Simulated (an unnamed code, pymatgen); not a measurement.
## Powder pattern of ZnBi2Ru2

Space group Cmmm (no. 65), a = 4.4625 Å, b = 13.3748 Å, c = 3.4858 Å.

```
site  atom  x       y    z
  4j    Bi  0  0.3595  1/2
  4i    Ru  0  0.1893    0
  2a    Zn  0       0    0
```

The structure is made up (other elements in a known structure type) and was relaxed with DFT (PBE) in that symmetry; it need not be stable.

Predict the lines for Fe Kα (mean) X-rays, λ = 1.93735 Å, 5° to 75° (lines of intensity 1 or more), with no thermal factor.

```tsv
2θ (°)	d (Å)	I	hkl
16.657	6.6874	35.6	020
26.457	4.2331	11.4	110
32.269	3.4858	4.9	001
33.680	3.3437	23.8	040
35.773	3.1540	27.4	130
42.198	2.6909	100.0	111
47.336	2.4130	46.5	041
48.937	2.3387	91.0	131
49.948	2.2943	27.9	150
51.461	2.2312	40.9	200
51.514	2.2291	16.1	060
54.473	2.1165	3.6	220
60.722	1.9165	4.2	151
62.057	1.8792	2.1	201
62.923	1.8560	9.1	240
66.939	1.7565	15.6	170
67.529	1.7429	18.9	002
70.108	1.6866	1.8	022
72.498	1.6382	28.4	241
73.890	1.6116	1.9	112
```

The strongest lines are 111 at 42.20°, 131 at 48.94° and 041 at 47.34°. Calculated with pymatgen: kinematic powder X-ray diffraction, neutral independent atoms without anomalous dispersion, Lorentz-polarisation factor of an unpolarised beam without monochromator.

Intensity goes as |F|² × multiplicity × Lorentz-polarisation factor, with F = Σ f exp(−B s²) × Σ exp 2πi(hx + ky + lz) over the elements, s = sin θ/λ (f in electrons):

| hkl | s (Å⁻¹) | Bi: f·T × phase sum | Ru: f·T × phase sum | Zn: f·T × phase sum | abs F | m | LP | I |
| --- | --- | --- | --- | --- | --- | --- | --- | --- |
| 111 | 0.186 | 71.40 × (2.54) | 35.75 × (1.49) | 24.82 × (2.00) | 284.2 | 8 | 12.8 | 100.0 |
| 151 | 0.261 | 65.34 × (-1.18) | 31.94 × (3.78) | 22.08 × (2.00) | 87.8 | 8 | 5.6 | 4.2 |
| 220 | 0.236 | 67.30 × (-0.77) | 33.11 × (-2.89) | 22.98 × (2.00) | 101.9 | 4 | 7.2 | 3.6 |

For 111, |F| is 59 % of what all atoms in phase would give; for 151 it is 20 %.

Give the powder pattern for neutrons of λ = 1 Å, 2θ from 0° to 45° (the 25 strongest lines; no thermal factor).

| 2θ (°) | d (Å) | I | hkl |
| --- | --- | --- | --- |
| 8.576 | 6.6874 | 19.5 | 020 |
| 17.200 | 3.3437 | 7.3 | 040 |
| 18.243 | 3.1540 | 9.0 | 130 |
| 21.417 | 2.6909 | 100.0 | 111 |
| 23.918 | 2.4130 | 41.7 | 041 |
| 24.689 | 2.3387 | 78.8 | 131 |
| 25.175 | 2.2943 | 44.5 | 150 |
| 25.899 | 2.2312 | 49.6 | 200 |
| 25.924 | 2.2291 | 21.6 | 060 |
| 27.329 | 2.1165 | 4.0 | 220 |
| 30.247 | 1.9165 | 21.2 | 151 |
| 31.257 | 1.8560 | 4.6 | 240 |
| 33.078 | 1.7565 | 14.4 | 170 |
| 33.342 | 1.7429 | 30.8 | 002 |
| 35.541 | 1.6382 | 39.5 | 241 |
| 36.971 | 1.5770 | 22.3 | 260 |
| 37.176 | 1.5686 | 19.7 | 171 |
| 38.267 | 1.5255 | 4.4 | 132 |
| 38.743 | 1.5074 | 14.5 | 081 |
| 42.233 | 1.3879 | 34.1 | 152 |
| 42.695 | 1.3735 | 39.4 | 202 |
| 42.712 | 1.3730 | 17.2 | 062 |
| 43.107 | 1.3610 | 27.0 | 311 |
| 43.632 | 1.3454 | 3.4 | 222 |
| 44.950 | 1.3079 | 26.0 | 331 |

The strongest lines are 111 at 21.42°, 131 at 24.69° and 200 at 25.90°. These are simulated lines (pymatgen; kinematic powder neutron diffraction, constant wavelength, bound coherent scattering lengths of natural elements, Lorentz factor 1/(sin² θ cos θ), nuclear scattering alone).

Intensity goes as |F|² × multiplicity × Lorentz factor, with F = Σ b exp(−B s²) × Σ exp 2πi(hx + ky + lz) over the elements, s = sin θ/λ (b in fm):

| hkl | s (Å⁻¹) | Bi: b·T × phase sum | Ru: b·T × phase sum | Zn: b·T × phase sum | abs F | m | L | I |
| --- | --- | --- | --- | --- | --- | --- | --- | --- |
| 111 | 0.186 | 8.53 × (2.54) | 7.03 × (1.49) | 5.68 × (2.00) | 43.5 | 8 | 29.5 | 100.0 |
| 060 | 0.224 | 8.53 × (2.20) | 7.03 × (2.63) | 5.68 × (2.00) | 48.6 | 2 | 20.4 | 21.6 |
| 240 | 0.269 | 8.53 × (-3.70) | 7.03 × (0.18) | 5.68 × (2.00) | 18.9 | 4 | 14.3 | 4.6 |

For 111, |F| is 59 % of what all atoms in phase would give; for 240 it is 26 %.

Scattering powers: Bi Z = 83, b = 8.532 fm, Ru Z = 44, b = 7.03 fm and Zn Z = 30, b = 5.68 fm.

Run times and hardware (ZnBi2Ru2), all on 4 threads of Intel Xeon Platinum 8488C (Sapphire Rapids), shared host:

| program | run | level | atoms | k-mesh | cutoff | wall time |
| --- | --- | --- | --- | --- | --- | --- |
| pymatgen | X-ray powder pattern | – | – | – | – | 1.4 s |
| pymatgen | neutron powder pattern | – | – | – | – | 1.4 s |
| unnamed code | cell relaxation | PBE | 5 | 7×7×7 | 420 eV | 76 s |

[Logs are printed without paths, hosts, clocks, repeated set-up lines and the standing remarks that a program may print on its own settings, such as how far it seeks lower states.]

[A formula made up here can match a known compound.]
